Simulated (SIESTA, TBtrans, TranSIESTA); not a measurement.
# Transport through 3 layers of LiF(001) between Al(100) leads (relaxed at zero bias, lead layers held), part 2 of 6

Wanted: T(E) and the current-voltage curve of 3 layers of LiF(001) between Al(100) leads (relaxed at zero bias, lead layers held). The current runs along the third cell vector; the first and last atoms are layers of the leads.

SIESTA 5.4.2, TranSIESTA 5.4.2 and TBtrans 5.4.2; PBE, numerical atomic orbitals (SZP), PseudoDojo norm-conserving files converted to PSML; Green functions with half-infinite leads (the session's first sound run).

So far. Step 2 (Relaxing the channel): The path lists 6 of the run's 7 geometries; the energy of the last one is missing from the table. From the first geometry to the last the energy changes by -0.0218 eV. Step 3 (The electrode): SIESTA lists orbital radii in bohr. The longest on the lead's atoms, 7.97 bohr, is 4.22 Å, so two such orbitals overlap up to 8.43 Å; the nearest atoms of layers two apart are 10.30 Å apart.

**4. Self-consistent junction, 0 V**

This step: PBE, numerical atomic orbitals (SZP), PseudoDojo norm-conserving files converted to PSML; open system by non-equilibrium Green functions (TranSIESTA 5.4.2).

System of this step: 3 layers of LiF(001) between Al(100) leads as built, then relaxed. The cell holds 19 atoms: 13 Al, 3 F and 3 Li. Its edges and angles: a = 2.857 Å, b = 2.857 Å, c = 33.500 Å, α = 90.0°, β = 90.0°, γ = 90.0°. Regions: left electrode layer, 4 atoms (4 Al); scattering region, 11 atoms (5 Al, 3 F and 3 Li); right electrode layer, 4 atoms (4 Al). The structure's axis is c.

The scattering region is made self-consistent with the leads attached; the density comes from a contour in the complex plane, and the charge is free to flow in or out.

DEV.fdf

```
SystemLabel DEV
NumberOfAtoms 19
NumberOfSpecies 3
%block ChemicalSpeciesLabel
  1 13 Al
  2 9 F
  3 3 Li
%endblock ChemicalSpeciesLabel
LatticeConstant 1.0 Ang
%block LatticeVectors
  2.856711 0.000000 0.000000
  0.000000 2.856711 0.000000
  0.000000 0.000000 33.500000
%endblock LatticeVectors
AtomicCoordinatesFormat Ang
%block AtomicCoordinatesAndAtomicSpecies
  0.000000 0.000000 1.010000 1
  1.428356 1.428356 3.030000 1
  0.000000 0.000000 5.050000 1
  1.428356 1.428356 7.070000 1
  0.000000 0.000000 9.114496 1
  1.428356 1.428356 11.153766 1
  1.428355 1.428356 13.772508 2
  0.000000 0.000000 13.765852 3
  0.000000 0.000000 15.739742 2
  1.428356 1.428356 15.740847 3
  1.428356 1.428356 17.708902 2
  0.000000 0.000000 17.716015 3
  1.428356 1.428356 20.341628 1
  0.000000 0.000000 22.381322 1
  1.428356 1.428356 24.426538 1
  0.000000 0.000000 26.430000 1
  1.428356 1.428356 28.450000 1
  0.000000 0.000000 30.470000 1
  1.428356 1.428356 32.490000 1
%endblock AtomicCoordinatesAndAtomicSpecies
XC.Functional GGA
XC.Authors PBE
PAO.BasisSize SZP
PAO.EnergyShift 0.01 Ry
PAO.SplitNorm 0.15
Mesh.Cutoff 300 Ry
ElectronicTemperature 300 K
Spin non-polarized
MaxSCFIterations 200
SCF.MustConverge true
SCF.DM.Tolerance 0.002
SCF.H.Tolerance 0.03 eV
TS.SCF.DM.Tolerance 0.0001
TS.SCF.H.Tolerance 2.205e-04 Ry
SCF.Mixer.Method Pulay
SCF.Mixer.Weight 0.05
SCF.Mixer.History 10
WriteMullikenPop 1
PAO.Polarization.NonPerturbative true
%block kgrid.MonkhorstPack
  10 0 0 0.0
  0 10 0 0.0
  0 0 2 0.0
%endblock kgrid.MonkhorstPack
%block TS.Elecs
  Left
  Right
%endblock TS.Elecs
%block TS.Elec.Left
  HS ELEC.TSHS
  DM-init bulk
  chemical-potential Left
  semi-inf-direction -A3
  electrode-position 1
  bulk true
  Eta 0.0001 eV
  Out-of-core true
  tbt.Out-of-core false
%endblock TS.Elec.Left
%block TS.Elec.Right
  HS ELEC.TSHS
  DM-init bulk
  chemical-potential Right
  semi-inf-direction +A3
  electrode-position end -1
  bulk true
  Eta 0.0001 eV
  Out-of-core true
  tbt.Out-of-core false
%endblock TS.Elec.Right
%block TS.ChemPots
  Left
  Right
%endblock TS.ChemPots
%block TS.ChemPot.Left
  mu V/2
  contour.eq
    begin
      C-Left
      T-Left
    end
%endblock TS.ChemPot.Left
%block TS.Contour.C-Left
  part circle
  from -70.0 eV + V/2 to -10 kT + V/2
  points 40
  method g-legendre
%endblock TS.Contour.C-Left
%block TS.Contour.T-Left
  part tail
  from prev to inf
  points 10
  method g-fermi
%endblock TS.Contour.T-Left
%block TS.ChemPot.Right
  mu -V/2
  contour.eq
    begin
      C-Right
      T-Right
    end
%endblock TS.ChemPot.Right
%block TS.Contour.C-Right
  part circle
  from -70.0 eV - V/2 to -10 kT - V/2
  points 40
  method g-legendre
%endblock TS.Contour.C-Right
%block TS.Contour.T-Right
  part tail
  from prev to inf
  points 10
  method g-fermi
%endblock TS.Contour.T-Right
TS.Elecs.Neglect.Principal true
TS.Contours.Eq.Pole 2.5 eV
%block TS.Contours.nEq
  neq
%endblock TS.Contours.nEq
%block TS.Contour.nEq.neq
  part line
  from -|V|/2 - 5 kT to |V|/2 + 5 kT
  delta 0.02 eV
  method mid-rule
%endblock TS.Contour.nEq.neq
Diag.ParallelOverK true
SaveElectrostaticPotential true
DM.UseSaveDM true
SolutionMethod transiesta
TS.Voltage 0 eV
TS.SCF.dQ.Converge false
TS.Contours.nEq.Eta 0.005 eV
```

Command:

```console
$ OMP_NUM_THREADS=1 mpirun -n 4 siesta DEV.fdf > main.scf0.out
```

What it wrote:

```text
[set-up: chosen lines alone; mixer, timer, moment and ruler lines and repeats of a warning are left out throughout]
                           *  WELCOME TO SIESTA  *
reinit: Reading from file DEV.fdf
reinit: System Label: DEV
Semicore shell(s) with  2 electrons included in the valence for Li
# WARNING: This information might be incomplete!
siesta: System type = bulk
initatomlists: Number of atoms, orbitals, and projectors:     19   159   297
redata: Spin configuration                          = none
redata: Mesh Cutoff                                 =   300.0000 Ry
redata: Max. number of SCF Iter                     =      200
Total number of electrons:    69.000000
siesta: k-grid: Number of k-points = 116
Electrode: Left has very few k-points in the semi-infinite direction, at least 20 is recommended.
ts: Voltage                                         =    0.0000 Volts
ts: Electronic temperature                          =  300.000000 K
ts: Solution method                                 =    BTD
ts:           >> Electrodes <<
ts: >> Left
ts:   Semi-infinite direction for electrode         = negative wrt. E3
ts:   Chemical shift                                =    0.000000 eV
ts:   Electronic temperature                        =  300.000000 K
ts:   Bulk H, S in electrode region                 =    T
ts: >> Right
ts:   Semi-infinite direction for electrode         = positive wrt. E3
ts:   Chemical shift                                =    0.000000 eV
ts:   Electronic temperature                        =  300.000000 K
ts:   Bulk H, S in electrode region                 =    T
ts:            >> Residual contour <<
ts:    Number of poles                              =   16
ts:          >> Equilibrium contour <<
 Left principal cell is perfect!
 Right principal cell is perfect!
Attempting to read DM, EDM from TSDE file... Failed...
Attempting to read DM from file... Failed...
transiesta: Initialization run using siesta
InitMesh: MESH = 30 x 30 x 360 = 324000
InitMesh: Mesh cutoff (required, used) =   300.000   304.798 Ry
[...]
iscf     Eharris(eV)        E_KS(eV)     FreeEng(eV)     dDmax    Ef(eV) dHmax(eV)
   scf:    1    -3367.481943    -3418.680698    -3418.694048  1.120639 -4.521205 32.093622
   scf:    2    -3367.979927    -3406.562057    -3406.575221  0.070894 -4.213316 59.877534
   scf:    3    -3418.589731    -3421.417095    -3421.428813  0.051350 -4.574479 14.858937
   scf:    4    -3418.310349    -3420.551022    -3420.563237  0.018181 -4.553174 18.041912
   scf:    5    -3421.328658    -3421.554811    -3421.566789  0.010479 -4.554546 16.511478
   scf:    6    -3422.605094    -3422.310425    -3422.322881  0.027585 -4.512747  3.755028
   scf:    7    -3422.490306    -3422.463306    -3422.476420  0.028848 -4.588123  1.517952
   scf:    8    -3422.492983    -3422.483275    -3422.496205  0.003795 -4.586221  0.382729
   scf:    9    -3422.428242    -3422.474438    -3422.487174  0.013710 -4.588239  1.915119
   scf:   10    -3422.482830    -3422.496996    -3422.510065  0.004710 -4.598942  0.797514
   scf:   11    -3422.457914    -3422.482496    -3422.495786  0.002897 -4.613295  2.225768
   scf:   12    -3422.494167    -3422.494835    -3422.508140  0.004524 -4.639254  0.698808
   scf:   13    -3422.501594    -3422.500957    -3422.514168  0.002431 -4.631266  0.171936
   scf:   14    -3422.501114    -3422.501039    -3422.514285  0.000744 -4.635282  0.121024
   scf:   15    -3422.501141    -3422.501102    -3422.514431  0.001724 -4.644795  0.038841
   scf:   16    -3422.501035    -3422.501071    -3422.514444  0.000981 -4.650363  0.014414
SCF Convergence by DM+H criterion
max |DM_out - DM_in|         :     0.0009813533
max |H_out - H_in|      (eV) :     0.0144143947
SCF cycle converged after 16 iterations
[...]
*  WELCOME TO TRANSIESTA  *
[...]
transiesta: Initializing bulk DM in electrodes.
[...]
transiesta: Charge distribution, target =     69.00000
Total charge                  [Q]  :     68.96932
Device                        [D]  :     44.32032
Left                          [E1] :    11.25377
Left                 / device [C1] :     0.64801
Right                         [E2] :    11.25377
Right                / device [C2] :     0.74722
Other                         [O]  :      0.74623
Excess charge                [dQ]  : -3.06756E-02
ts-q:         D        E1        C1        E2        C2         dQ
ts-q:    44.210    11.254     0.557    11.254     0.775 -0.205E+00
[...]
iscf     Eharris(eV)        E_KS(eV)     FreeEng(eV)     dDmax    Ef(eV) dHmax(eV)
ts-scf:    1    -3683.427368    -3686.487365    -3686.487365  0.014576 -4.650363 11.250314
ts-q:    44.844    11.254     1.289    11.254     0.152  0.539E+00
ts-scf:    2    -3453.209681    -3617.547553    -3617.547553  0.107428 -4.650363 85.125037
ts-q:    44.621    11.254     0.866    11.254     0.944  0.685E+00
ts-scf:    3    -3687.577968    -3693.444760    -3693.444760  0.083132 -4.650363 13.834372
ts-q:    44.347    11.254     0.681    11.254     0.710 -0.800E-02
ts-scf:    4    -3682.646322    -3688.688037    -3688.688037  0.025743 -4.650363  1.926604
ts-q:    44.322    11.254     0.699    11.254     0.747  0.216E-01
ts-scf:    5    -3689.712053    -3689.229010    -3689.229010  0.004782 -4.650363  1.105120
ts-q:    44.322    11.254     0.699    11.254     0.747  0.223E-01
ts-scf:    6    -3689.244168    -3689.236714    -3689.236714  0.000050 -4.650363  1.136188
ts-q:    44.320    11.254     0.663    11.254     0.741 -0.211E-01
ts-scf:    7    -3688.264382    -3688.756765    -3688.756765  0.003562 -4.650363  0.449768
ts-q:    44.321    11.254     0.669    11.254     0.745 -0.111E-01
ts-scf:    8    -3688.977457    -3688.869025    -3688.869025  0.000690 -4.650363  0.239844
ts-q:    44.321    11.254     0.679    11.254     0.750  0.428E-02
ts-scf:    9    -3689.212698    -3689.044196    -3689.044196  0.001241 -4.650363  0.088993
mix: Pulay -- inversion failed, > SVD [rank/size] 6 / 8
ts-q:    44.321    11.254     0.679    11.254     0.751  0.443E-02
ts-scf:   10    -3689.039518    -3689.041895    -3689.041895  0.000244 -4.650363  0.111647
ts-q:    44.321    11.254     0.677    11.254     0.750  0.163E-02
ts-scf:   11    -3688.979798    -3689.010428    -3689.010428  0.000147 -4.650363  0.043000
ts-q:    44.319    11.254     0.678    11.254     0.749 -0.511E-03
ts-scf:   12    -3688.986852    -3688.998442    -3688.998442  0.000596 -4.650363  0.183283
ts-q:    44.321    11.254     0.678    11.254     0.750  0.166E-02
ts-scf:   13    -3689.024127    -3689.011775    -3689.011775  0.000651 -4.650363  0.061583
ts-q:    44.320    11.254     0.675    11.254     0.749 -0.173E-02
ts-scf:   14    -3688.940368    -3688.975612    -3688.975612  0.000183 -4.650363  0.059740
ts-q:    44.321    11.254     0.676    11.254     0.749 -0.391E-03
ts-scf:   15    -3689.001726    -3688.988895    -3688.988895  0.000108 -4.650363  0.003845
ts-q:    44.321    11.254     0.676    11.254     0.749 -0.382E-03
ts-scf:   16    -3688.988966    -3688.988932    -3688.988932  0.000014 -4.650363  0.002751
SCF Convergence by DM+H criterion
max |DM_out - DM_in|         :     0.0000144265
max |H_out - H_in|      (eV) :     0.0027514467
     Q(TS) - Q(dev)          :    -0.0003824987
SCF cycle converged after 16 iterations
[...]
siesta: E_KS(eV) =            -3422.4023
[...]
Max    0.446928    constrained
[...]
Max    0.446928    constrained
[...]
transiesta: Charge distribution, target =     69.00000
Total charge                  [Q]  :     68.99962
Device                        [D]  :     44.32069
Left                          [E1] :    11.25377
Left                 / device [C1] :     0.67616
Right                         [E2] :    11.25377
Right                / device [C2] :     0.74900
Other                         [O]  :      0.74623
Excess charge                [dQ]  : -3.82499E-04
[...]
siesta: Final energy (eV):
siesta:  Band Struct. =   -1023.443191
siesta:       Kinetic =    2064.691093
siesta:       Hartree =    9256.903300
siesta:         Edftu =       0.000000
siesta:       Eso     =       0.000000
siesta:    Ext. field =       0.000000
siesta:         Exch. =    -890.339670
siesta:         Corr. =     -88.419607
siesta:     Bulk bias =       0.000000
siesta:   Exch.-corr. =    -978.759277
siesta:  Ion-electron =  -20528.084882
siesta:       Ion-ion =    6762.847456
siesta:       Ekinion =       0.000000
siesta: D3 dispersion =       0.000000
siesta:         Total =   -3422.402309
ts:         E-dN  =       0.000000
ts:     Band Stru =    -808.455038
ts:       Kinetic =    1892.965476
ts:      Ion-elec =  -20622.945887
ts:         Total =   -3688.988932
siesta:         Fermi =      -4.650363
siesta: Atomic forces (eV/Ang):
siesta:      1    0.000001    0.000001   -0.001596
siesta:      2   -0.000001   -0.000001   -0.001558
siesta:      3    0.000001    0.000001    0.071686
siesta:      4    0.000000    0.000001   -0.123802
siesta:      5    0.000001    0.000001   -0.005426
siesta:      6   -0.000014   -0.000013    0.446928
siesta:      7    0.000002   -0.000002    0.045091
siesta:      8   -0.000000    0.000001   -0.005988
siesta:      9    0.000001    0.000001    0.004781
siesta:     10   -0.000001   -0.000001    0.002950
siesta:     11   -0.000001   -0.000001   -0.049611
siesta:     12    0.000001    0.000001    0.011885
siesta:     13   -0.000001   -0.000001   -0.442926
siesta:     14    0.000001    0.000001    0.051986
siesta:     15   -0.000001   -0.000001    0.040191
siesta:     16    0.000001    0.000001   -0.028967
siesta:     17   -0.000001   -0.000001   -0.010538
siesta:     18    0.000001    0.000001   -0.001932
siesta:     19   -0.000001   -0.000001   -0.001472
siesta: ----------------------------------------
siesta:    Tot   -0.000010   -0.000011    0.001682
[...]
WARNING: BASIS_ENTHALPY and BASIS_HARRIS_ENTHALPY files are deprecated. They will be removed in future releases.
[...]
Mulliken Atomic Populations:
Atom #   charge [q] valence [e]  Species
     1     0.000000    3.000000  Al
     2    -0.000072    3.000072  Al
     3    -0.001604    3.001604  Al
     4     0.036709    2.963291  Al
     5    -0.015249    3.015249  Al
     6    -0.137420    3.137420  Al
     7    -0.312584    7.312584  F
     8     0.436204    2.563796  Li
     9    -0.351605    7.351605  F
    10     0.341095    2.658905  Li
    11    -0.312982    7.312982  F
    12     0.433631    2.566369  Li
    13    -0.137786    3.137786  Al
    14     0.007206    2.992794  Al
    15     0.016222    2.983778  Al
    16    -0.004336    3.004336  Al
    17     0.002940    2.997060  Al
    18     0.000012    2.999988  Al
    19    -0.000000    3.000000  Al
--------------------
 Total     0.000382
[...]
Job completed
Job completed
```

The job ended after 1.8 min (4 MPI ranks of Arm Neoverse V1, shared host; peak memory 1.1 GiB).

This step gave:

- orbitals: 159
- excess charge of the open region: -3.82e-4 e

The open region is not held to a fixed charge; it ends 3.8e-4 electron under neutrality, which is small. The largest force on an atom between the electrode layers and over 3 Å from them is 0.45 eV/Å.

[end of part 2 of 6]

[Logs are printed without paths, hosts, clocks, repeated set-up lines and the standing remarks that a program may print on its own settings, such as how far it seeks lower states.]

[Hosts, paths, dates, database ids (printed as entryN), source tags and the programs' standing remarks are cut or masked in the printed files.]

[The hand estimate by Mott's formula is printed only where it lies within 25 % of the full integral.]
